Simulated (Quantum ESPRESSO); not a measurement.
Entries from a set of simulations; values are calculated unless marked as measured.

**BaPbO3 (Pm-3m): zone-centre phonons**

It takes space group Pm-3m (No. 221, cubic). Conventional cell: a = 4.239 Å, b = 4.239 Å, c = 4.239 Å, α = 90.00°, β = 90.00°, γ = 90.00°. Nearest to Ba lie 12 O at 3.00 Å. Pb has 6 O at 2.12 Å nearest. O has 2 Pb at 2.12 Å and 4 Ba at 3.00 Å nearest. Farther neighbours and most contacts between anions are not listed.

```
method                                                                 : DFT LDA, scalar-relativistic, plane waves, PseudoDojo norm-conserving pseudopotentials
program                                                                : Quantum ESPRESSO 7.5
settings of one run                                                    : cutoff 84 Ry, 6×6×6 k-mesh, Marzari-Vanderbilt occupations, smearing width 0.02 Ry, response threshold 1.00e-18, q point (0, 0, 0)
notes                                                                  : The structure was built from a prototype and need not be the compound’s stable phase. These are harmonic frequencies at zero temperature: anharmonic shifts and linewidths and thermal expansion are left out. Spin-orbit coupling is left out, which can matter for the heavy elements here. In a metal the frequencies hang on the k mesh and the smearing, most of all near Kohn anomalies.
space group after relaxation                                           : Pm-3m
volume per atom                                                        : 15.2 Å³
highest optical zone-centre mode (no LO-TO term)                       : 598.7 cm⁻¹
lowest optical zone-centre mode                                        : 60.9 cm⁻¹
imaginary optical modes at the zone centre (no q mesh in this session) : none
```

At the LDA level the optical modes of BaPbO3 (Pm-3m) at the zone centre run from 61 to 599 cm⁻¹. Of the 12 optical modes, 9 are infrared active alone and 3 are silent.

Measured cost of this study's runs, whether or not they are used above (LDA, BaPbO3, 5 atoms), on shared hosts:

| program | run | k-mesh | cutoff | hardware | runs | wall time |
| --- | --- | --- | --- | --- | --- | --- |
| Quantum ESPRESSO's pw.x | SCF | 4×4×4 | 84 Ry | 4 MPI ranks of Arm Neoverse V1 | 1 | 9.7 s |
| Quantum ESPRESSO's pw.x | cell relaxation | 6×6×6 | 101 Ry | 4 MPI ranks of Arm Neoverse V1 | 1 | 2.2 min |
| Quantum ESPRESSO's pw.x | SCF | 6×6×6 | 84 Ry | 4 MPI ranks of Arm Neoverse V1 | 1 | 21 s |
| Quantum ESPRESSO's ph.x | phonons by linear response | 6×6×6 | 84 Ry | 4 MPI ranks of Arm Neoverse V1 | 1 | 12 min |
| Quantum ESPRESSO's dynmat.x | zone-centre modes, IR and Raman | 6×6×6 | 84 Ry | 1 thread of Arm Neoverse V1 | 2 | 0.44 to 0.45 s each |
| Quantum ESPRESSO's dynmat.x | zone-centre modes, IR and Raman (altered settings) | 6×6×6 | 84 Ry | 1 thread of Arm Neoverse V1 | 1 | 0.45 s |

Each time is that of one step. Some steps read the files of earlier runs, which need not all be listed here.

[Host names and launcher messages were left out of these logs when they were recorded.]

[Logs are printed without paths, hosts, clocks, repeated set-up lines and the standing remarks that a program may print on its own settings, such as how far it seeks lower states.]

[Hosts, paths, dates, database ids (printed as entryN), source tags and the programs' standing remarks are cut or masked in the printed files.]
